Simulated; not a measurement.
Gap series from Cu(100) / 4.0 Å vacuum / Cu(100). The cell holds 28 atoms: 28 Cu. Its edges and angles: a = 2.556 Å, b = 2.556 Å, c = 64.994 Å, α = 90.0°, β = 90.0°, γ = 90.0°. It derives from Cu. Regions: left lead, 14 atoms (14 Cu); right lead, 14 atoms (14 Cu). Vacuum lies along c. The calculation used plane-wave DFT, PBE, PAW files; density and current solved under bias between two reservoirs (Landauer), atoms on ideal sites; PAW set soft_1 (and 2 further levels or steps), with cutoff 420 eV, 8×8×1 k-mesh, Fermi-Dirac occupations, smearing width 0.1 eV, left face Cu(100), right face Cu(100), gap 4 A, plane to plane, PAW set soft 1 in one of its runs. The I/V at 0.4 V, gap 4 Å is 0.2106 G0 per cell, the I/V at 0.4 V, gap 5.5 Å is 0.01847 G0 per cell and the decay constant β between the two widest gaps is 1.62 Å⁻¹. The apparent barrier ħ²β²/8m from the widest gaps is 2.51 eV. It took 2 runs, 26 min in all on 4 threads of Arm Neoverse V1, shared host (the runs of this entry). Between the two widest gaps the current (at 0.4 V) falls by a factor of 5.1 per ångström (β = 1.6 Å⁻¹), an apparent barrier of 2.5 eV. The gaps are counted from plane to plane of nuclei. The program's warnings: xc potential rough in thin density. On every other k-point the current at 4 Å differs by up to 1.8 % (at 0.4 V), a sign, though no proof, that the mesh serves.

[Hosts, paths, dates, database ids (printed as entryN), source tags and the programs' standing remarks are cut or masked in the printed files.]
